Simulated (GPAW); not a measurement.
Computed results, one entry a study.

## Near-edge structure at the Ga K edge of zinc-blende (GaAs)₁₋ₓ(GaP)ₓ at x = 1

It takes space group F-43m (No. 216, cubic). Conventional cell: a = 5.451 Å, b = 5.451 Å, c = 5.451 Å, α = 90.00°, β = 90.00°, γ = 90.00°. Nearest to Ga lie 4 P at 2.36 Å. Nearest to P lie 4 Ga at 2.36 Å. 16-atom zinc-blende cell, 8 of 8 As sites taken by P at random, lattice constants typed for the ends and interpolated (Vegard). Farther neighbours are not listed.

```yaml
method: X-ray absorption from dipole matrix elements to empty bands, plane-wave PAW PBE (and 1 further level or step)
program: GPAW 26.7.0
settings_of_one_run: absorber element Ga, edge K, core hole XCH, cutoff 400 eV, 3×3×3 k-mesh, smearing width 0.04 eV, charge keyword -1 e, hole distance 7.709 Å, k mesh spectrum 4×4×4, empty bands 166, core width tabulated 1.82 eV
cost: 3 runs, 84 s in all on 4 MPI ranks of AMD EPYC 7B13 (Zen 3), shared host (the runs of this entry)
absorber_and_edge: Ga K, atom 1 of the ground-state input (counted from 1)
surroundings: 4 P at 2.36 Å (tetrahedral)
highest_intensity_below_24_ev: 3.8 eV above the zero, height 1.72
```

The Ga K edge of atom 1, with 4 P at 2.36 Å (tetrahedral), has its highest intensity of the first 24 eV at 3.8 eV above the zero, 1.7 times the mean level of the first 20 eV (Gaussian full width 1.82 eV up to 4 eV, rising linearly to 3.5 eV at 25 eV). The script folds with a Gaussian, whereas the core hole's own line is a Lorentzian, so the onset is too steep and the first peak too high.

[Logs are printed without paths, hosts, clocks, repeated set-up lines and the standing remarks that a program may print on its own settings, such as how far it seeks lower states.]

[Hosts, paths, dates, database ids (printed as entryN), source tags and the programs' standing remarks are cut or masked in the printed files.]

[Lists of maxima count a maximum above −3 eV only where it reaches 4 % of the highest in the window and stands out from its surroundings by 2 % of it (1.5 % where it reaches 55 %); shoulders and weaker maxima are passed over, and of the rest the first, up to two pre-edge ones and the few strongest are named.]
